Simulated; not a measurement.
## SiGe (model cell, started as CsCl type): a soft mode frozen in

Wanted: the energy along a soft mode of SiGe (model cell, started as CsCl type) and the structure at the end.

Program: an electronic-structure code. Level of theory: DFT PBEsol, scalar-relativistic, plane waves, PAW. Results are calculated unless marked as measured.

The structure was built from a prototype and need not be the compound's stable phase.

## 1. The structure

The structure is cubic, space group Pm-3m (No. 221). The conventional cell has a = 3.199 Å, b = 3.199 Å, c = 3.199 Å, α = 90.00°, β = 90.00°, γ = 90.00°. Nearest to Si lie 8 Ge at 2.77 Å. Nearest to Ge lie 8 Si at 2.77 Å. Farther neighbours are not listed.

## 2. Phonons on a q mesh

The cell comes from relaxations at this level that are not shown. Stability and thermal properties need the whole zone. Linear response on a 4×4×4 q mesh gives force constants as far as a supercell of that size would.

The input, input.yaml:

```yaml
crystal:
  lattice:
    - [3.1993734592, 0.0, 0.0]
    - [0.0, 3.1993734592, 0.0]
    - [0.0, 0.0, 3.1993734592]
  atoms:
    - { symbol: Si, position: [0.0, 0.0, 0.0] }
    - { symbol: Ge, position: [0.5, 0.5, 0.5] }
kpoints:
  mp_grid: { grid: [16, 16, 16] }
hamiltonian:
  xc: pbesol
scf:
  occupations: { method: methfessel_paxton, width: 0.2 }
output:
  eigenvalues: true
phonons:
  method: dfpt
  qmesh: [4, 4, 4]
  temperatures: { t_max: 1000, t_step: 50 }
  qpath:
    path:
      - [[0.0, 0.0, 0.0], [0.0, 0.5, 0.0], [0.5, 0.5, 0.0], [0.0, 0.0, 0.0], [0.5, 0.5, 0.5], [0.0, 0.5, 0.0]]
      - [[0.5, 0.5, 0.5], [0.5, 0.5, 0.0]]
    npoints: 10
```

The run is started by

```sh
dft run input.yaml --threads 4 --pin off --max-ram 7168MiB --backend cpu --events-out ev --progress --plain --runs-dir out
```

Numbers of over 12 decimals in the logs are rounded to 6 here.

Output:

```text
Engine: dft, aarch64-unknown-linux-gnu
Pseudopotentials: kind: paw
Pseudopotential: Si, paw, valence charge 4, recommended cutoff 420 eV (normal), Si.paw
Pseudopotential: Ge, paw, valence charge 14, recommended cutoff 420 eV (normal), Ge.paw
Functional definition: PBEsol
  exchange = pbesol_x
  correlation = pbesol_c
Crystal: 2 atoms, lattice volume = 32.749 Å³
Basis set: ecut = 420 eV, 619 PW (Γ), exchange–correlation on 48×48×48 points (8 copies of the dense FFT grid, shifted against one another)
Bands: 13, of which v1, the nominal top of the filled ones, is band 9 counted from 1 (8 counted from 0)
Symmetry: 48 space group operations
k-points: 165 of 4096
Non-local potential: Si, projectors of the file, l = 0: 2, l = 1: 2, l = 2: 2
Non-local potential: Ge, projectors of the file, l = 0: 2, l = 1: 2, l = 2: 3, l = 3: 1
PAW form: soft (Blöchl's): semilocal exchange-correlation on the pseudo side does not see the compensation charge
PAW frozen core: Si, regenerated for the run's functional, and the local potential with it (the file was generated under x = pbe(κ = 0.804, μ = 0.219515), c = pbe(β = 0.066725))
PAW frozen core: Ge, regenerated for the run's functional, and the local potential with it (the file was generated under x = pbe(κ = 0.804, μ = 0.219515), c = pbe(β = 0.066725))
PAW one-centre angular grid: Si, 110 points (default); XC on 64 Gauss nodes
PAW one-centre angular grid: Ge, 590 points (default); XC on 64 Gauss nodes
Initial density: superposition of atomic densities (neutral atoms: chi_scale 0, normalization atom), corrected by the library's trained network
Initial wavefunctions: pseudopotential atomic-orbital guess
Functional: x = pbesol(κ = 0.804, μ = 0.123457), c = pbesol(β = 0.046)
SCF iter   1: F=—  HF=-4874.168798 eV  |F-HF|=—  |Δ(HF+E_count)|=         —  Δρ=1.68e-3  dr2=1.12e-3  ethr=1.77e-3  ⟨swp⟩=5.2  Hψ=25643  notcnv=0  defer=10
automatic band count: the SCF goes on with 17 bands, as 13 were too few: the levels above may hold too much charge
preconditioner: auto → none  [metal: Δε(μ)=0.024 eV  Ē_g=24.125 eV  σ=0.200 eV  W_gap=0.10  n_scr=6 (ndim 8)  ℏωp=27.5 eV  f_vac=0.000  D(μ)=0.87/eV (n_scr^D=6)  sad-step TF]
SCF iter   2: F=—  HF=-4874.168296 eV  |F-HF|=—  |Δ(HF+E_count)|=   5.02e-4  S|Δr|=    0.00e0  Δρ=1.04e-3  dr2=4.21e-4  ethr=6.22e-6  ⟨swp⟩=1.7  Hψ=4340  notcnv=0  defer=10
SCF iter   3: F=—  HF=-4874.168205 eV  |F-HF|=—  |Δ(HF+E_count)|=   9.15e-5  S|Δr|=    0.00e0  Δρ=4.25e-4  dr2=4.25e-5  ethr=2.34e-6  ⟨swp⟩=2.0  Hψ=3865  notcnv=0  defer=10
SCF iter   4: F=—  HF=-4874.168164 eV  |F-HF|=—  |Δ(HF+E_count)|=   4.03e-5  S|Δr|=    0.00e0  Δρ=1.46e-4  dr2=1.49e-5  ethr=2.36e-7  ⟨swp⟩=2.0  Hψ=3891  notcnv=0  defer=10
SCF iter   5: F=—  HF=-4874.168157 eV  |F-HF|=—  |Δ(HF+E_count)|=   7.08e-6  S|Δr|=    0.00e0  Δρ=2.71e-5  dr2=2.52e-7  ethr=8.29e-8  ⟨swp⟩=2.9  Hψ=3889  notcnv=0  defer=10
SCF iter   6: F=—  HF=-4874.168158 eV  |F-HF|=—  |Δ(HF+E_count)|=   1.07e-6  S|Δr|=    0.00e0  Δρ=7.28e-6  dr2=1.11e-8  ethr=1.40e-9  ⟨swp⟩=2.0  Hψ=3880  notcnv=0  defer=10
SCF iter   7: F=—  HF=-4874.168158 eV  |F-HF|=—  |Δ(HF+E_count)|=   9.12e-9  S|Δr|=    0.00e0  Δρ=1.57e-6  dr2=5.59e-10  ethr=6.18e-11  ⟨swp⟩=2.2  Hψ=3764  notcnv=0  defer=10
SCF iter   8: F=—  HF=-4874.168158 eV  |F-HF|=—  |Δ(HF+E_count)|=  4.82e-10  S|Δr|=    0.00e0  Δρ=1.97e-7  dr2=8.96e-12  ethr=1.00e-12  ⟨swp⟩=7.1  Hψ=14402  notcnv=0
SCF iter   9: F=-4874.168158 eV  HF=-4874.168158 eV  |F-HF|=9.09e-13  |Δ(HF+E_count)|=  9.09e-12  S|Δr|=    0.00e0  Δρ=1.67e-8  dr2=8.03e-14  ethr=1.00e-12  ⟨swp⟩=4.3  Hψ=8105  notcnv=0
SCF 1 converged in 9 iterations: F = -4874.168158 eV  dr2 = 8.03e-14
  greatest PAW one-centre occupation: 0.998 electrons in one spin orbital (limit 2), on the Ge atom at site 1 (counted from 0), in its partial waves of l = 2
Initial density: read from a saved state, or passed on in memory by an earlier SCF of this step, an earlier step, the calling program or the single point that the run made first
iter 1 solved again at ethr=7.73e-8 eV; its pass at ethr=3.10e-3 eV (dr2=1.39e-5 eV) is discarded
SCF iter   1: F=—  HF=-4874.168159 eV  |F-HF|=—  |Δ(HF+E_count)|=         —  Δρ=5.13e-7  dr2=2.96e-11  ethr=7.73e-8  ⟨swp⟩=2.8  Hψ=16634  notcnv=0
eigensolver tolerance schedule: the retry pair's looser diagonalisation over-reported the residual by 469997.15 of it (diagonalisation noise at an unbounded share of the residual, at the tolerance the schedule requests for it); recorded, not acted on — ethr = c·dr2/N_el stays at c = 1.0e-1
preconditioner: auto → none  [metal: Δε(μ)=0.025 eV  Ē_g=20.227 eV  σ=0.200 eV  W_gap=0.10  n_scr=6 (ndim 8)  ℏωp=27.5 eV  f_vac=0.000  D(μ)=0.87/eV (n_scr^D=6)]
SCF iter   2: F=—  HF=-4874.168158 eV  |F-HF|=—  |Δ(HF+E_count)|=   8.35e-7  S|Δr|=    0.00e0  Δρ=4.43e-7  dr2=2.18e-11  ethr=1.00e-12  ⟨swp⟩=3.0  Hψ=5165  notcnv=0
SCF iter   3: F=—  HF=-4874.168158 eV  |F-HF|=—  |Δ(HF+E_count)|=  3.64e-11  S|Δr|=    0.00e0  Δρ=2.34e-7  dr2=6.02e-12  ethr=1.00e-12  ⟨swp⟩=1.1  Hψ=5924  notcnv=0
SCF iter   4: F=-4874.168158 eV  HF=-4874.168158 eV  |F-HF|=6.37e-12  |Δ(HF+E_count)|=  5.46e-12  S|Δr|=    0.00e0  Δρ=1.49e-7  dr2=2.46e-12  ethr=1.00e-12  ⟨swp⟩=2.0  Hψ=3755  notcnv=0
SCF 2 converged in 4 iterations: F = -4874.168158 eV  dr2 = 2.46e-12
phonons: the bands overlap, so this run is a metal and interpolates without the dipole-dipole term. If the crystal is really an insulator or semiconductor, its LO-TO splitting is missing
NSCF: frozen V_eff on 165 k-points
NSCF: frozen V_eff on 405 k-points
DFPT response loops at q = (0, 0, 0) (fractional): preconditioner auto → Kerker (q_TF=auto, 2.469 Å⁻¹) (partly filled bands, converged f_vac=0.000); β = 1.00, the filter's whole step (`scf.mixing.beta` (0.50) is not read by the response loops under this deck's `scf.mixing.preconditioner`; to damp them name `kerker` or `kerker_dos`, under which they read `scf.mixing.beta`, and type it under 1.00, their step now; both keys bind the ground state too); Broyden in place of MSR1
NSCF: frozen V_eff on 2592 k-points
DFPT response loops at q = (0, 0, 0.25) (fractional): mixed as the last ones told, above
NSCF: frozen V_eff on 1458 k-points
DFPT response loops at q = (0, 0, -0.5) (fractional): mixed as the last ones told, above
NSCF: frozen V_eff on 4608 k-points
DFPT response loops at q = (0, 0.25, 0.25) (fractional): mixed as the last ones told, above
NSCF: frozen V_eff on 2592 k-points
DFPT response loops at q = (0, 0.25, -0.5) (fractional): mixed as the last ones told, above
NSCF: frozen V_eff on 1458 k-points
DFPT response loops at q = (0, -0.5, -0.5) (fractional): mixed as the last ones told, above
NSCF: frozen V_eff on 4352 k-points
DFPT response loops at q = (0.25, 0.25, 0.25) (fractional): mixed as the last ones told, above
NSCF: frozen V_eff on 4608 k-points
DFPT response loops at q = (0.25, 0.25, -0.5) (fractional): mixed as the last ones told, above
NSCF: frozen V_eff on 2592 k-points
DFPT response loops at q = (0.25, -0.5, -0.5) (fractional): mixed as the last ones told, above
NSCF: frozen V_eff on 810 k-points
DFPT response loops at q = (-0.5, -0.5, -0.5) (fractional): mixed as the last ones told, above
SCF converged after 9 iterations
Stability not checked: this state was not tested for a lower state beside it, because cold or Methfessel-Paxton smearing, or corrected tetrahedra, fill the levels in a way that the test cannot read (fill_not_monotonic; see scf.lower_state_search)
Free energy (F): -4874.168158 eV
Harris-Foulkes:  -4874.168158 eV  (|F-HF|=9.09e-13)
Internal energy: -4874.170036 eV  (E = F + TS)
E sigma→0 (E₀):  -4874.168628 eV
Entropy (-TS):   0.001878 eV (0.939 meV/atom)
Fermi energy:    11.063539 eV
--- Per-component energies (eV) ---
  E_band       = -90.950554
  E_kinetic    = 151.070188
  E_local      = -2354.415451  (includes V_loc(G=0)·N_el)
  E_nonlocal   = 443.419411
  E_hartree    = 1045.842337
  E_xc         = -130.776181
  E_vxc        = -112.853540  (∫ρ·V_xc dr)
  E_paw        = -2474.515072  (= ΣΔE_a)
  E_vpaw       = -309.856125  (= ΣTr[D̂ρ^β])
  E_aug_tail   = 0.000308  (compensation charges beyond the density's cutoff)
  E_ewald      = -1555.745073
  E_core_change = 0.949497  (= ΣΔE_core)
  E_smearing   = 0.001878  (= −TS)
  E_closure    = 0.000000  (closes the sum)
  Σ components = -4874.168158   (vs F -4874.168158, Δ=0.00e0)
--- Band table (eV; the first three rows and the last of 165) ---
  k-point 0: bands = [... 5 lower, -2.7715, 10.3326, 10.5446, 10.5446, 10.5446, 14.4344, 14.4344, 21.4399, ... 4 higher]
  k-point 1: bands = [... 5 lower, -2.7152, 9.2851, 10.6000, 10.6000, 11.1851, 14.4868, 14.9868, 21.0735, ... 4 higher]
  k-point 2: bands = [... 5 lower, -2.5462, 7.9459, 10.7659, 10.7659, 11.6124, 14.6434, 16.3330, 20.2030, ... 4 higher]
  k-point 164: bands = [... 5 lower, 5.7978, 6.9889, 8.5236, 8.5236, 8.5236, 8.8670, 8.8670, 8.8670, ... 4 higher]
--- Phonons (Γ-DFPT): 2 representative perturbations + reference (Σ response iterations 7) ---
  ASR residual: 5.397e-6 → 0.000e0 eV/Å²; symmetrization residual: 6.546e-6 eV/Å²
  ASR residual per site (eV/Å²): 5.40e-6 3.96e-6
  Γ frequencies (cm⁻¹): 0.00 0.00 0.00 154.53 154.53 154.53
--- Phonons (arbitrary-q DFPT): 10 irreducible q on the 4×4×4 mesh ---
  q = [0.0000, 0.0000, 0.0000] (star 1, of the zone-centre solve; hermiticity 7.36e-6, symmetrization 2.42e-11): -0.00 -0.00 -0.00 154.53 154.53 154.53
  q = [0.0000, 0.0000, 0.2500] (star 6, 4 solved perturbations in 4032 linear systems a pass and spin channel, the states on 1296 of 4096 k-point pairs; hermiticity 1.49e-6, symmetrization 6.80e-13): 42.18 42.18 85.88 133.78 133.78 147.16
  q = [0.0000, 0.0000, -0.5000] (star 3, 4 solved perturbations in 2268 linear systems a pass and spin channel, the states on 729 of 4096 k-point pairs; hermiticity 1.37e-13, symmetrization 2.42e-12): 77.58 77.58 121.78 122.21 122.21 141.73
  q = [0.0000, 0.2500, 0.2500] (star 12, 4 solved perturbations in 7056 linear systems a pass and spin channel, the states on 2304 of 4096 k-point pairs; hermiticity 2.43e-6, symmetrization 8.00e-14): 17.87 47.43 61.70 103.77 141.31 174.52
  q = [0.0000, 0.2500, -0.5000] (star 12, 6 solved perturbations on 1296 of 4096 k-point pairs; hermiticity 4.51e-7, symmetrization 1.82e-14): 23.21 35.02 48.86 69.56 150.93 154.92
  q = [0.0000, -0.5000, -0.5000] (star 3, 4 solved perturbations in 2268 linear systems a pass and spin channel, the states on 729 of 4096 k-point pairs; hermiticity 1.06e-6, symmetrization 7.00e-14): -85.86 -68.14 -25.84 -25.84 166.17 166.17
  q = [0.2500, 0.2500, 0.2500] (star 8, 2 solved perturbations on 2176 of 4096 k-point pairs; hermiticity 5.22e-7, symmetrization 4.16e-12): -96.57 66.83 66.83 136.47 136.47 150.37
  q = [0.2500, 0.2500, -0.5000] (star 12, 4 solved perturbations in 7056 linear systems a pass and spin channel, the states on 2304 of 4096 k-point pairs; hermiticity 5.51e-7, symmetrization 2.16e-13): -51.82 -36.78 104.47 139.85 140.30 154.65
  q = [0.2500, -0.5000, -0.5000] (star 6, 4 solved perturbations in 4032 linear systems a pass and spin channel, the states on 1296 of 4096 k-point pairs; hermiticity 1.66e-6, symmetrization 1.39e-12): 81.21 87.10 87.10 106.94 179.38 179.38
  q = [-0.5000, -0.5000, -0.5000] (star 1, 2 solved perturbations on 405 of 4096 k-point pairs; hermiticity 3.81e-13, symmetrization 7.89e-13): 135.44 135.44 135.44 174.03 174.03 174.03
  sum rule: each row above includes the acoustic sum rule's correction from the zone centre's row sums; it moved no ω² by more than (0.23 cm⁻¹)²
  mesh force constants: q→R imaginary residual 3.89e-18; ASR residual 5.397e-6 → 0.000e0 eV/Å²; symmetrization residual 2.220e-15 eV/Å²
  interpolated dispersion: 62 rows × 6 modes
  density of states and harmonic sums: on the 20×20×20 q-mesh, interpolated from the force constants of a 4×4×4 supercell (no non-analytic term)
  largest difference from the sums on the solved wave vectors: F 2.93e-2 eV, S 4.12e-5 and C_V 1.19e-5 eV/K
  zero-point energy: 0.034021 eV/cell   skipped modes (ω ≤ 0): 252, of them read as no rigid motion or as one in doubt: 249 (8.718e-1 modes/cell left out, lowest -98.25 cm⁻¹)   left out of the sums: 1.45e-1 of the cell's modes: C_V's classical limit lies that fraction below 3 k_B per atom; for a crystal, a wire or a layer, F and S can be off by more, and a phonons.interpolated_qmesh denser along its periods is the remedy for the sampling
```

The job ended after 5.5 min (4 threads of Arm Neoverse V2, shared host; peak memory 2.8 GiB).

This step gave:

| Item | Value |
| --- | --- |
| volume per atom | 16.37 Å³ |
| gap on the k-mesh | 0 eV |
| sum-rule residual before enforcement | 5.40e-6 eV/Å² |
| lowest frequency on the path | -96.57 cm⁻¹ |
| point group | m-3m |
| highest frequency on the path or at a solved wavevector | 180.5 cm⁻¹ |
| highest optical mode at the zone centre (no LO-TO term) | 154.5 cm⁻¹ |
| lowest optical zone-centre mode | 154.5 cm⁻¹ |
| lowest mode on the q mesh (acoustic modes at Γ apart) | -96.57 cm⁻¹ |

Frequencies (cm⁻¹) solved at each irreducible wavevector; negative means imaginary. Frequencies by wavevector, by row:

```tsv
q in reciprocal lattice units	star	mode 1	mode 2	mode 3	mode 4	mode 5	mode 6
0 0 0	1	0	0	0	154.5	154.5	154.5
0 0 0.25	6	42.2	42.2	85.9	133.8	133.8	147.2
0 0 -0.5	3	77.6	77.6	121.8	122.2	122.2	141.7
0 0.25 0.25	12	17.9	47.4	61.7	103.8	141.3	174.5
0 0.25 -0.5	12	23.2	35	48.9	69.6	150.9	154.9
0 -0.5 -0.5	3	-85.9	-68.1	-25.8	-25.8	166.2	166.2
0.25 0.25 0.25	8	-96.6	66.8	66.8	136.5	136.5	150.4
0.25 0.25 -0.5	12	-51.8	-36.8	104.5	139.8	140.3	154.7
0.25 -0.5 -0.5	6	81.2	87.1	87.1	106.9	179.4	179.4
-0.5 -0.5 -0.5	1	135.4	135.4	135.4	174	174	174
```

Interpolated from a 4×4×4 q mesh. The phonon branches at the labelled points (cm⁻¹):

```tsv
point	branch 1	branch 2	branch 3	branch 4	branch 5	branch 6
Γ	0	0	0	154	154	154
halfway	42	42	86	134	134	147
X	78	78	122	122	122	142
halfway	23	35	49	70	151	155
M	-86	-68	-26	-26	166	166
halfway	18	47	62	104	141	174
Γ	0	0	0	154	154	154
halfway	-97	67	67	136	136	150
R	135	135	135	174	174	174
halfway	-52	-37	104	140	140	155
X	78	78	122	122	122	142
jump to R	135	135	135	174	174	174
halfway	81	87	87	107	179	179
M	-86	-68	-26	-26	166	166
```

The phonon branches as a text plot (rows in cm⁻¹):

```
    175 |                  ****              ******       ******
    163 |           *******    **          **    ***            *
    152 |****      **     ***    ***********       ***     *
    140 |  * ******          * **  *   ****   **    ******
    129 |   ***  *            **    ***     **  ***  **** * *
    117 |      ***            *            * *   * *     * *
    105 |     *  **          *                   *  *   *   **
     94 |    *     *                     **          **
     82 |   *   * *        ** **    *             *    ***   *
     71 |      * * *                    *   *          **
     59 |  *  *   *          *  *
     48 |   **     *      *  **    * **                *      *
     36 | *         *      **  * *     *           *
     25 |* *              ***   *                  *          **
     13 | *          *       *   *                    *
      2 |*                        *
    -10 |                **          **                       *
    -22 |           ******    *  * **                           *
    -33 |             * *      **                   * *
    -45 |            *   *                           *         *
    -56 |             *  *                 *        **         *
    -68 |             ***              *                        *
    -79 |               *                                       *
    -91 |              *                ***
         Γ      X      M          Γ            R        X|R     M
```

Symmetry leaves 10 wavevectors to solve. The lowest mode among them, the acoustic zeros apart, lies at q = (0.25, 0.25, 0.25) and is imaginary, 96.6i cm⁻¹, so the energy falls along it.

## 3. The mode frozen in, largest atomic shift 0 Å

The mode followed lies at q = (0, -0.5, -0.5) with frequency 85.9i cm⁻¹, one of the unstable modes though not the softest. At small amplitude the distorted cell has space group no. 129 by a symmetry search on the positions. The undistorted cell that holds it gives the zero of energy on the same k mesh.

System of this step: SiGe (model cell, started as CsCl type). Symmetry: Pm-3m, No. 221, cubic system. The conventional cell has a = 3.199 Å, b = 3.199 Å, c = 3.199 Å, α = 90.00°, β = 90.00°, γ = 90.00°. Nearest to Si lie 8 Ge at 2.77 Å. Nearest to Ge lie 8 Si at 2.77 Å. Farther neighbours are not listed.

The input, input.yaml:

```yaml
crystal:
  lattice:
    - [-3.1993734592, 0.0, 0.0]
    - [0.0, -3.1993734592, -3.1993734592]
    - [0.0, -3.1993734592, 3.1993734592]
  atoms:
    - { symbol: Si, position: [0.0, 0.5, 0.5] }
    - { symbol: Si, position: [0.0, 0.0, 0.0] }
    - { symbol: Ge, position: [0.5, 0.0, 0.5] }
    - { symbol: Ge, position: [0.5, 0.5, 0.0] }
kpoints:
  mp_grid: { grid: [14, 10, 10] }
hamiltonian:
  xc: pbesol
scf:
  occupations: { method: methfessel_paxton, width: 0.2 }
output:
  forces: true
  stress: true
  eigenvalues: true
```

Output:

```text
[...]
Crystal: 4 atoms, lattice volume = 65.498 Å³
Basis set: ecut = 420 eV, 1275 PW (Γ), exchange–correlation on 48×64×64 points (8 copies of the dense FFT grid, shifted against one another)
Bands: 22, of which v1, the nominal top of the filled ones, is band 18 counted from 1 (17 counted from 0)
Symmetry: 32 space group operations
[...]
k-points: 168 of 1400
[...]
k-point 0: bands = [... 14 lower, 5.0602, 10.3326, 10.5444, 10.5444, 10.5447, 14.4334, 14.4343, 15.7244, ... 4 higher]
  k-point 1: bands = [... 14 lower, 6.1374, 9.3120, 10.1472, 10.6155, 11.5133, 14.6783, 14.9620, 15.5059, ... 4 higher]
  k-point 2: bands = [... 14 lower, 7.6915, 8.2377, 9.3129, 10.8277, 12.4024, 14.7535, 15.4370, 16.1900, ... 4 higher]
  k-point 167: bands = [... 14 lower, 5.0599, 5.0599, 5.0613, 5.0613, 15.7245, 15.7245, 16.3012, 16.3012, ... 4 higher]
[key lines of the parts left out:]
SCF converged after 6 iterations
Free energy (F): -9748.341884 eV
Fermi energy:    11.118621 eV
P = ⅓ Tr σ = -0.0028 GPa (-0.028 kbar)
```

Wall time 3.4 s (4 threads); peak memory 0.5 GiB; 13 s of CPU time.

Numbers from this step:

* pressure: -0.002832 GPa
* energy from the undistorted cell: 0 meV/atom

The run ends at a pressure of 0.00 GPa.

## 4. The mode frozen in, largest atomic shift 0.32 Å

The atoms are moved along the unstable eigenvector, the largest shift by 0.32 Å, with the cell fixed.

input.yaml, the sections that differ from step 3:

```yaml
crystal:
  lattice:
    - [-3.1993734592, 0.0, 0.0]
    - [0.0, -3.1993734592, -3.1993734592]
    - [0.0, -3.1993734592, 3.1993734592]
  atoms:
    - { symbol: Si, position: [-0.1000195832, 0.5, 0.5] }
    - { symbol: Si, position: [0.1000195832, 0.0, 0.0] }
    - { symbol: Ge, position: [0.5, 0.0, 0.5] }
    - { symbol: Ge, position: [0.5, 0.5, 0.0] }
# kpoints, hamiltonian, scf, output: as in step 3
```

Output:

```text
[...]
Crystal: 4 atoms, lattice volume = 65.498 Å³
Basis set: ecut = 420 eV, 1275 PW (Γ), exchange–correlation on 48×64×64 points (8 copies of the dense FFT grid, shifted against one another)
Bands: 22, of which v1, the nominal top of the filled ones, is band 18 counted from 1 (17 counted from 0)
Symmetry: 16 space group operations
[...]
k-points: 168 of 1400
[...]
k-point 0: bands = [... 14 lower, 4.9786, 10.3441, 10.3441, 10.3671, 10.9345, 13.5393, 14.4388, 16.0951, ... 4 higher]
  k-point 1: bands = [... 14 lower, 6.0391, 9.2527, 9.9735, 11.0067, 11.3365, 13.8326, 14.9284, 15.8595, ... 4 higher]
  k-point 2: bands = [... 14 lower, 7.5703, 8.1754, 9.1748, 11.2246, 12.0254, 14.7131, 15.1981, 16.0776, ... 4 higher]
  k-point 167: bands = [... 14 lower, 5.2271, 5.2271, 5.5976, 5.5976, 15.8744, 15.8744, 16.0548, 16.0548, ... 4 higher]
[key lines of the parts left out:]
SCF converged after 7 iterations
Free energy (F): -9748.393984 eV
Fermi energy:    10.989300 eV
P = ⅓ Tr σ = 2.0220 GPa (20.220 kbar)
```

Elapsed: 4.1 s, on 4 threads; peak memory 0.51 GiB; 15 s of CPU time.

Numbers from this step:

```yaml
pressure: 2.022 GPa
energy_from_the_undistorted_cell: -13.03 meV/atom
```

The energy, extrapolated to zero smearing, is -13.03 meV/atom against the undistorted cell.

The run ends at a pressure of 2.02 GPa, with forces up to 0.054 eV/Å.

(Continued in part 2 of 3.)

[Logs are printed without paths, hosts, clocks, repeated set-up lines and the standing remarks that a program may print on its own settings, such as how far it seeks lower states.]

[Hosts, paths, dates, database ids (printed as entryN), source tags and the programs' standing remarks are cut or masked in the printed files.]
